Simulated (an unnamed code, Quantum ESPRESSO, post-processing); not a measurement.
# 2H-WTe2, layer by layer, part 3 of 8

What does each added layer of 2H-WTe2 bring in screening, and what does it do to the gap?

Quantum ESPRESSO 7.5; plane-wave DFT, PBE, GBRV ultrasoft pseudopotentials; geometry by the unnamed code with PAW datasets.

So far. Step 3 (SCF with pw.x, 1 layer: no field): The run needed 12 iterations to bring the estimated error under 1e-09 Ry; the largest force on any atom, held or free, is 0.13 eV/Å. Step 6 (Potential by pp.x, 1 layer): The slope in the vacuum is 0.100 eV/Å for an applied 0.10 V/Å, as it should be.

### Step 7. Band structure, 1 layer: no field

The density is frozen and the levels are solved along a path.

The input, n1.f0.bands.in:

```
&control
  prefix = 'n1.f0.bands'
  outdir = './out'
  pseudo_dir = './pseudo'
  calculation = 'bands'
  tefield = .true.
  dipfield = .true.
/
&system
  ibrav = 0
  nat = 3
  ntyp = 2
  ecutwfc = 40
  ecutrho = 200
  occupations = 'smearing'
  smearing = 'fd'
  degauss = 0.004
  edir = 3
  emaxpos = 0.97
  eopreg = 0.04
  eamp = 0.0
  nbnd = 17
/
&electrons
  conv_thr = 1e-07
  mixing_beta = 0.4
  electron_maxstep = 120
  mixing_mode = 'local-TF'
/
ATOMIC_SPECIES
  Te  127.6000  te_pbe_v1.uspp.F.UPF
  W   183.8400  w_pbe_v1.2.uspp.F.UPF
CELL_PARAMETERS angstrom
  3.55834960945973 -0.00000000000000 -0.00000000000000
  -1.77917480472987 3.08162115733857 0.00000000000000
  -0.00000000000000 0.00000000000000 20.98363184380000
ATOMIC_POSITIONS crystal
  Te  0.333333333333 0.666666666667 0.413547361732
  W   -0.000000000000 -0.000000000000 0.499999994348
  Te  0.333333333333 0.666666666667 0.586452643920
K_POINTS crystal_b
4
  0.0000000000 0.0000000000 0.0000000000 12
  0.5000000000 0.0000000000 0.0000000000 12
  0.3333333333 0.3333333333 0.0000000000 12
  0.0000000000 0.0000000000 0.0000000000 1
```

Launch:

```console
cp -r out/n1.f0.save out/n1.f0.bands.save
cp out/n1.f0.xml out/n1.f0.bands.xml
OMP_NUM_THREADS=1 mpirun -n 4 pw.x -nk 4 -in n1.f0.bands.in > n1.f0.bands.out
```

The program printed:

```text
[banner, memory and clock lines left out]
Program PWSCF v.7.5 starts

          URL

     Presently no symmetry can be used with electric field

     Atomic positions and unit cell read from directory:
     ./out/n1.f0.bands.save/

     G-vector sticks info

     bravais-lattice index     =            0
     lattice parameter (alat)  =       6.7243  a.u.
     unit-cell volume          =    1552.7628 (a.u.)^3
     number of atoms/cell      =            3
     number of atomic types    =            2
     number of electrons       =        26.00
     number of Kohn-Sham states=           17
     kinetic-energy cutoff     =      40.0000  Ry
     charge density cutoff     =     200.0000  Ry
     Exchange-correlation= SLA  PW   PBE  PBE
                           (   1   4   3   4   0   0   0)

     celldm(1)=   6.724306  celldm(2)=   0.000000  celldm(3)=   0.000000
     celldm(4)=   0.000000  celldm(5)=   0.000000  celldm(6)=   0.000000

     crystal axes: (cart. coord. in units of alat)
               a(1) = (   1.000000  -0.000000  -0.000000 )
               a(2) = (  -0.500000   0.866025   0.000000 )
               a(3) = (  -0.000000   0.000000   5.897012 )

     reciprocal axes: (cart. coord. in units 2 pi/alat)
               b(1) = (  1.000000  0.577350  0.000000 )
               b(2) = (  0.000000  1.154701  0.000000 )
               b(3) = (  0.000000  0.000000  0.169577 )

     PseudoPot. # 1 for Te read from file:
     ./pseudo/te_pbe_v1.uspp.F.UPF
     Pseudo is Ultrasoft + core correction, Zval =  6.0
     Generated by new atomic code, or converted to UPF format
     Using radial grid of  891 points,  5 beta functions with:
                l(1) =   0
                l(2) =   0
                l(3) =   1
                l(4) =   1
                l(5) =   2
     Q(r) pseudized with  6 coefficients,  rinner =    1.800   1.800   1.800
                                                       1.800   1.800

     PseudoPot. # 2 for W  read from file:
     ./pseudo/w_pbe_v1.2.uspp.F.UPF
     Pseudo is Ultrasoft + core correction, Zval = 14.0
     Generated by new atomic code, or converted to UPF format
     Using radial grid of  923 points,  8 beta functions with:
                l(1) =   0
                l(2) =   0
                l(3) =   0
                l(4) =   1
                l(5) =   1
                l(6) =   2
                l(7) =   2
                l(8) =   3
     Q(r) pseudized with  6 coefficients,  rinner =    1.350   1.350   1.350
                                                       1.350   1.350   1.350
                                                       1.350

     atomic species   valence    mass     pseudopotential
     Te                6.00   127.60000     Te( 1.00)
     W                14.00   183.84000     W ( 1.00)

     No symmetry found

   Cartesian axes

     site n.     atom                  positions (alat units)
         1        Te     tau(   1) = (  -0.0000000   0.5773503   2.4386939  )
         2        W      tau(   2) = (   0.0000000   0.0000000   2.9485062  )
         3        Te     tau(   3) = (  -0.0000000   0.5773503   3.4583185  )

     number of k points=    37  Fermi-Dirac smearing, width (Ry)=  0.0040
                       cart. coord. in units 2pi/alat
        k(    1) = (   0.0000000   0.0000000   0.0000000), wk =   0.0540541
        k(    2) = (   0.0416667   0.0240563   0.0000000), wk =   0.0540541
        k(    3) = (   0.0833333   0.0481125   0.0000000), wk =   0.0540541
        k(    4) = (   0.1250000   0.0721688   0.0000000), wk =   0.0540541
        k(    5) = (   0.1666667   0.0962250   0.0000000), wk =   0.0540541
        k(    6) = (   0.2083333   0.1202813   0.0000000), wk =   0.0540541
        k(    7) = (   0.2500000   0.1443376   0.0000000), wk =   0.0540541
        k(    8) = (   0.2916667   0.1683938   0.0000000), wk =   0.0540541
        k(    9) = (   0.3333333   0.1924501   0.0000000), wk =   0.0540541
        k(   10) = (   0.3750000   0.2165064   0.0000000), wk =   0.0540541
        k(   11) = (   0.4166667   0.2405626   0.0000000), wk =   0.0540541
        k(   12) = (   0.4583333   0.2646189   0.0000000), wk =   0.0540541
        k(   13) = (   0.5000000   0.2886751   0.0000000), wk =   0.0540541
        k(   14) = (   0.4861111   0.3127314   0.0000000), wk =   0.0540541
        k(   15) = (   0.4722222   0.3367877   0.0000000), wk =   0.0540541
        k(   16) = (   0.4583333   0.3608439   0.0000000), wk =   0.0540541
        k(   17) = (   0.4444444   0.3849002   0.0000000), wk =   0.0540541
        k(   18) = (   0.4305556   0.4089564   0.0000000), wk =   0.0540541
        k(   19) = (   0.4166667   0.4330127   0.0000000), wk =   0.0540541
        k(   20) = (   0.4027778   0.4570690   0.0000000), wk =   0.0540541
        k(   21) = (   0.3888889   0.4811252   0.0000000), wk =   0.0540541
        k(   22) = (   0.3750000   0.5051815   0.0000000), wk =   0.0540541
        k(   23) = (   0.3611111   0.5292377   0.0000000), wk =   0.0540541
        k(   24) = (   0.3472222   0.5532940   0.0000000), wk =   0.0540541
        k(   25) = (   0.3333333   0.5773503   0.0000000), wk =   0.0540541
        k(   26) = (   0.3055556   0.5292377   0.0000000), wk =   0.0540541
        k(   27) = (   0.2777778   0.4811252   0.0000000), wk =   0.0540541
        k(   28) = (   0.2500000   0.4330127   0.0000000), wk =   0.0540541
        k(   29) = (   0.2222222   0.3849002   0.0000000), wk =   0.0540541
        k(   30) = (   0.1944444   0.3367877   0.0000000), wk =   0.0540541
        k(   31) = (   0.1666667   0.2886751   0.0000000), wk =   0.0540541
        k(   32) = (   0.1388889   0.2405626   0.0000000), wk =   0.0540541
        k(   33) = (   0.1111111   0.1924501   0.0000000), wk =   0.0540541
        k(   34) = (   0.0833333   0.1443376   0.0000000), wk =   0.0540541
        k(   35) = (   0.0555556   0.0962250   0.0000000), wk =   0.0540541
        k(   36) = (   0.0277778   0.0481125   0.0000000), wk =   0.0540541
        k(   37) = (   0.0000000   0.0000000   0.0000000), wk =   0.0540541

     Dense  grid:    74027 G-vectors     FFT dimensions: (  32,  32, 180)

     Smooth grid:    53241 G-vectors     FFT dimensions: (  27,  27, 160)

     The potential is recalculated from file :
     ./out/n1.f0.bands.save/charge-density

     negative rho (up, down):  6.917E-02 0.000E+00

     Adding external electric field

     Computed dipole along edir(3) :
        Dipole               -0.0000 Ry au,         -0.0001 Debye
        Dipole field         -0.0000 Ry au,

        Potential amp.        0.0000 Ry
        Total length         38.0672 bohr

     Starting wfcs are   21 randomized atomic wfcs

[...]
-1.6440  -1.5529  -0.7032  -0.6608  -0.2451   3.1678   3.3040   3.3313
     3.4698

          k = 0.0833 0.0481 0.0000 (  6643 PWs)   bands (ev):

   -73.7746 -37.9719 -37.9379 -37.9330 -12.6687 -11.5449  -5.2321  -1.8857
    -1.8462  -1.4924  -0.8123  -0.6674  -0.2537   2.9269   2.9508   3.3257
     3.3947

          k = 0.1250 0.0722 0.0000 (  6617 PWs)   bands (ev):

   -73.7743 -37.9703 -37.9452 -37.9347 -12.5467 -11.4654  -5.0926  -2.1567
    -2.0507  -1.3945  -0.9733  -0.7200  -0.2830   2.5426   2.6816   3.1206
     3.5221

          k = 0.1667 0.0962 0.0000 (  6632 PWs)   bands (ev):

   -73.7740 -37.9685 -37.9553 -37.9371 -12.3801 -11.3574  -4.9059  -2.5477
    -2.2698  -1.2648  -1.1649  -0.8396  -0.3513   2.1890   2.5331   2.8877
     3.6620

          k = 0.2083 0.1203 0.0000 (  6626 PWs)   bands (ev):

   -73.7736 -37.9667 -37.9663 -37.9398 -12.1734 -11.2242  -4.6843  -2.9902
    -2.5477  -1.3675  -1.1106  -1.0075  -0.4702   1.9428   2.5181   2.6555
     3.7942

          k = 0.2500 0.1443 0.0000 (  6636 PWs)   bands (ev):

   -73.7732 -37.9790 -37.9639 -37.9429 -11.9334 -11.0711  -4.4555  -3.4469
    -2.8842  -1.5658  -1.1797  -0.9421  -0.6261   1.8205   2.4448   2.6195
     3.9059

          k = 0.2917 0.1684 0.0000 (  6624 PWs)   bands (ev):

   -73.7728 -37.9912 -37.9614 -37.9458 -11.6696 -10.9053  -4.3383  -3.7955
    -3.2604  -1.7482  -1.3225  -0.7782  -0.7719   1.8025   2.2703   2.7995
     3.9922

          k = 0.3333 0.1925 0.0000 (  6638 PWs)   bands (ev):

   -73.7725 -38.0027 -37.9592 -37.9487 -11.3959 -10.7370  -4.6103  -3.7588
    -3.6418  -1.9064  -1.4265  -0.8791  -0.6142   1.8551   2.1403   3.0190
     4.0536

          k = 0.3750 0.2165 0.0000 (  6626 PWs)   bands (ev):

   -73.7722 -38.0125 -37.9571 -37.9510 -11.1318 -10.5792  -5.0115  -3.9896
    -3.5943  -2.0346  -1.4960  -0.8984  -0.4820   1.9502   2.0568   3.2415
     4.0940

          k = 0.4167 0.2406 0.0000 (  6642 PWs)   bands (ev):

   -73.7719 -38.0202 -37.9556 -37.9530 -10.9047 -10.4481  -5.3599  -4.2687
    -3.4662  -2.1289  -1.5388  -0.8415  -0.3849   2.0130   2.0707   3.4318
     3.7273

          k = 0.4583 0.2646 0.0000 (  6640 PWs)   bands (ev):

   -73.7718 -38.0249 -37.9547 -37.9540 -10.7475 -10.3603  -5.5955  -4.4497
    -3.3944  -2.1864  -1.5615  -0.7581  -0.3268   1.9961   2.2023   3.2740
     3.5590

          k = 0.5000 0.2887 0.0000 (  6666 PWs)   bands (ev):

   -73.7717 -38.0266 -37.9546 -37.9546 -10.6907 -10.3293  -5.6791  -4.5125
    -3.3721  -2.2058  -1.5686  -0.7186  -0.3076   1.9922   2.2780   3.0804
     3.6033

          k = 0.4861 0.3127 0.0000 (  6648 PWs)   bands (ev):

   -73.7717 -38.0264 -37.9548 -37.9545 -10.6863 -10.3261  -5.6697  -4.5103
    -3.3686  -2.2236  -1.5658  -0.8027  -0.2756   1.9936   2.2811   3.1102
     3.6206

          k = 0.4722 0.3368 0.0000 (  6646 PWs)   bands (ev):

   -73.7717 -38.0257 -37.9562 -37.9543 -10.6731 -10.3167  -5.6416  -4.5041
    -3.3582  -2.2746  -1.5590  -1.0061  -0.2196   1.9941   2.2925   3.1932
     3.6680

          k = 0.4583 0.3608 0.0000 (  6648 PWs)   bands (ev):

   -73.7717 -38.0246 -37.9585 -37.9541 -10.6516 -10.3015  -5.5952  -4.4946
    -3.3422  -2.3515  -1.5519  -1.2763  -0.1702   1.9847   2.3185   3.3138
     3.5482

          k = 0.4444 0.3849 0.0000 (  6644 PWs)   bands (ev):

   -73.7716 -38.0232 -37.9612 -37.9539 -10.6227 -10.2811  -5.5310  -4.4831
    -3.3222  -2.4459  -1.5854  -1.5480  -0.1282   1.9559   2.3660   3.2856
     3.4548

          k = 0.4306 0.4090 0.0000 (  6648 PWs)   bands (ev):

   -73.7716 -38.0213 -37.9648 -37.9537 -10.5876 -10.2565  -5.4501  -4.4712
    -3.3016  -2.5490  -1.9128  -1.5495  -0.0879   1.9038   2.4361   3.0403
     3.6035

          k = 0.4167 0.4330 0.0000 (  6648 PWs)   bands (ev):

   -73.7715 -38.0191 -37.9688 -37.9535 -10.5480 -10.2289  -5.3539  -4.4612
    -3.2861  -2.6524  -2.2395  -1.5572  -0.0438   1.8305   2.5252   2.8246
     3.7530

          k = 0.4028 0.4571 0.0000 (  6650 PWs)   bands (ev):

   -73.7715 -38.0164 -37.9734 -37.9532 -10.5057 -10.1999  -5.2445  -4.4551
    -3.2881  -2.7485  -2.5421  -1.5708   0.0078   1.7401   2.6280   2.6437
     3.9002

          k = 0.3889 0.4811 0.0000 (  6646 PWs)   bands (ev):

   -73.7714 -38.0135 -37.9781 -37.9529 -10.4635 -10.1712  -5.1255  -4.4545
    -3.3362  -2.8305  -2.7818  -1.5891   0.0682   1.6383   2.4997   2.7385
     4.0440

          k = 0.3750 0.5052 0.0000 (  6651 PWs)   bands (ev):

   -73.7714 -38.0105 -37.9828 -37.9527 -10.4242 -10.1449  -5.0030  -4.4599
    -3.4642  -2.9138  -2.8939  -1.6097   0.1352   1.5325   2.3925   2.8497
     4.1820

          k = 0.3611 0.5292 0.0000 (  6651 PWs)   bands (ev):

   -73.7713 -38.0074 -37.9873 -37.9525 -10.3914 -10.1233  -4.8881  -4.4696
    -3.6366  -2.9582  -2.9367  -1.6294   0.2022   1.4345   2.3203   2.9516
     4.3074

          k = 0.3472 0.5533 0.0000 (  6649 PWs)   bands (ev):

   -73.7713 -38.0046 -37.9910 -37.9523 -10.3688 -10.1087  -4.8014  -4.4796
    -3.7767  -2.9678  -2.9599  -1.6442   0.2556   1.3610   2.2801   3.0292
     4.4009

          k = 0.3333 0.5774 0.0000 (  6633 PWs)   bands (ev):

   -73.7713 -38.0032 -37.9924 -37.9523 -10.3603 -10.1033  -4.7693  -4.4844
    -3.8297  -2.9683  -2.9667  -1.6501   0.2771   1.3325   2.2678   3.0608
     4.4328

          k = 0.3056 0.5292 0.0000 (  6639 PWs)   bands (ev):

   -73.7714 -38.0065 -37.9878 -37.9525 -10.4007 -10.1281  -4.8470  -4.4531
    -3.6584  -2.9748  -2.9483  -1.6204   0.1911   1.4458   2.3065   2.9092
     4.4403

          k = 0.2778 0.4811 0.0000 (  6633 PWs)   bands (ev):

   -73.7715 -38.0094 -37.9800 -37.9531 -10.5322 -10.2073  -4.9036  -4.3339
    -3.3571  -2.9671  -2.9088  -1.5240   0.0172   1.6839   2.3908   2.5436
     4.4365

          k = 0.2500 0.4330 0.0000 (  6619 PWs)   bands (ev):

   -73.7717 -38.0090 -37.9717 -37.9545 -10.7530 -10.3395  -4.8198  -4.1065
    -3.3170  -2.8540  -2.7083  -1.3699  -0.1293   1.8389   2.2069   2.4684
     4.2289

          k = 0.2222 0.3849 0.0000 (  6611 PWs)   bands (ev):

   -73.7720 -38.0046 -37.9639 -37.9565 -11.0398 -10.5128  -4.5922  -3.7751
    -3.5075  -2.7718  -2.2823  -1.1852  -0.2146   1.6823   2.1629   2.4912
     4.0715

          k = 0.1944 0.3368 0.0000 (  6615 PWs)   bands (ev):

   -73.7724 -37.9969 -37.9588 -37.9566 -11.3604 -10.7096  -4.2695  -3.7599
    -3.3668  -2.6411  -1.8556  -1.0017  -0.2783   1.5420   2.1771   2.4462
     3.9880

          k = 0.1667 0.2887 0.0000 (  6641 PWs)   bands (ev):

   -73.7729 -37.9867 -37.9615 -37.9502 -11.6846 -10.9124  -4.1978  -3.7144
    -2.9439  -2.4220  -1.4906  -0.8457  -0.3648   1.5960   2.1921   2.3731
     3.9394

          k = 0.1389 0.2406 0.0000 (  6641 PWs)   bands (ev):

   -73.7733 -37.9743 -37.9643 -37.9445 -11.9889 -11.1056  -4.4808  -3.2673
    -2.6039  -2.0570  -1.2691  -0.7335  -0.4242   1.7959   2.3050   2.3343
     3.8694

          k = 0.1111 0.1925 0.0000 (  6645 PWs)   bands (ev):

   -73.7738 -37.9672 -37.9613 -37.9399 -12.2562 -11.2773  -4.7669  -2.7797
    -2.3466  -1.6054  -1.2546  -0.6689  -0.3805   2.0577   2.3837   2.5782
     3.7506

          k = 0.0833 0.1443 0.0000 (  6623 PWs)   bands (ev):

   -73.7742 -37.9695 -37.9493 -37.9361 -12.4746 -11.4186  -5.0105  -2.3173
    -2.1218  -1.3568  -1.1919  -0.6444  -0.3031   2.4022   2.5557   2.9297
     3.5935

          k = 0.0556 0.0962 0.0000 (  6627 PWs)   bands (ev):

   -73.7745 -37.9714 -37.9398 -37.9335 -12.6359 -11.5235  -5.1944  -1.9295
    -1.9280  -1.4688  -0.8895  -0.6463  -0.2593   2.8359   2.8386   3.2439
     3.4338

          k = 0.0278 0.0481 0.0000 (  6641 PWs)   bands (ev):

   -73.7747 -37.9728 -37.9337 -37.9319 -12.7347 -11.5879  -5.3084  -1.7904
    -1.6670  -1.5463  -0.7181  -0.6581  -0.2457   3.1360   3.2803   3.3150
     3.4511

          k = 0.0000 0.0000 0.0000 (  6643 PWs)   bands (ev):

   -73.7748 -37.9732 -37.9315 -37.9315 -12.7680 -11.6097  -5.3470  -1.7396
    -1.5735  -1.5735  -0.6644  -0.6644  -0.2438   3.2710   3.2710   3.5221
     3.5221

     XML data file, pseudopotentials, collected wavefunctions

```

Numbers from this step:

- dipole along the normal: -2.08e-5 e·Å
- valence top, on the run's zero: 0.2771 eV
- conduction bottom, on the run's zero: 1.333 eV

Band numbers count within the set of bands kept for display. Electronic bands along the path, in eV, zero at the highest filled level of the SCF mesh; v1 is the highest filled band, c1 the lowest empty one:

| point | v4 | v3 | v2 | v1 | c1 | c2 | c3 | c4 |
| --- | --- | --- | --- | --- | --- | --- | --- | --- |
| Γ | -1.85 | -0.94 | -0.94 | -0.52 | 2.99 | 2.99 | 3.24 | 3.24 |
| halfway | -1.84 | -1.46 | -1.22 | -0.90 | 1.54 | 2.17 | 2.34 | 3.63 |
| M | -2.48 | -1.85 | -1.00 | -0.58 | 1.72 | 2.00 | 2.80 | 3.33 |
| halfway | -2.93 | -2.52 | -1.83 | -0.32 | 1.55 | 2.25 | 2.55 | 3.48 |
| K | -3.25 | -3.24 | -1.93 | 0.00 | 1.06 | 1.99 | 2.78 | 4.16 |
| halfway | -2.70 | -1.77 | -1.12 | -0.64 | 1.32 | 1.91 | 2.10 | 3.66 |
| Γ | -1.85 | -0.94 | -0.94 | -0.52 | 2.99 | 2.99 | 3.24 | 3.24 |

Along this path the valence top lies at K and the conduction bottom at K.

### Step 8. Polarisability from the dipole between 0 and 0.1 V/A, 1 layer

Numbers from this step:

| Item | Value |
| --- | --- |
| change of slope in the vacuum | 0.09998 eV/Å |
| polarisability a cell | 5.496 Å³ |
| sheet polarisability 4πα/A | 6.298 Å |

The change of the potential energy, second field less first by z:

z (Å), change of the potential energy, second field less first (eV) and a bar from the least value:
```
      0.0     -0.366 #######
      0.5     -0.683 
      1.0     -0.633 #
      1.5     -0.583 ##
      2.0     -0.533 ###
      2.5     -0.483 #####
      3.0     -0.433 ######
      3.5     -0.383 #######
      4.0     -0.333 ########
      4.5     -0.283 #########
      5.0     -0.234 ##########
      5.5     -0.184 ###########
      6.0     -0.136 ############
      6.5     -0.091 #############
      7.0     -0.052 ##############
      7.5     -0.026 ###############
      8.0     -0.013 ###############
      8.5     -0.007 ###############
      9.0     -0.004 ###############
      9.5     -0.004 ###############
     10.0     -0.003 ###############
     10.5      0.000 ################
     11.0      0.003 ################
     11.5      0.004 ################
     12.0      0.004 ################
     12.5      0.007 ################
     13.0      0.014 ################
     13.5      0.027 ################
     14.0      0.055 #################
     14.5      0.094 ##################
     15.0      0.140 ###################
     15.5      0.188 ####################
     16.0      0.237 #####################
     16.5      0.287 ######################
     17.0      0.337 #######################
     17.5      0.387 ########################
     18.0      0.437 #########################
     18.5      0.487 ###########################
     19.0      0.537 ############################
     19.5      0.587 #############################
     20.0      0.637 ##############################
     20.5      0.432 #########################
```

[end of part 3 of 8]

[Logs are printed without paths, hosts, clocks, repeated set-up lines and the standing remarks that a program may print on its own settings, such as how far it seeks lower states.]

[Hosts, paths, dates, database ids (printed as entryN), source tags and the programs' standing remarks are cut or masked in the printed files.]

[Maps of the electrostatic potential energy from the unnamed code leave out the sawtooth potential of an applied field or a dipole correction, so their vacuum need not be flat; planar profiles and work functions include it.]
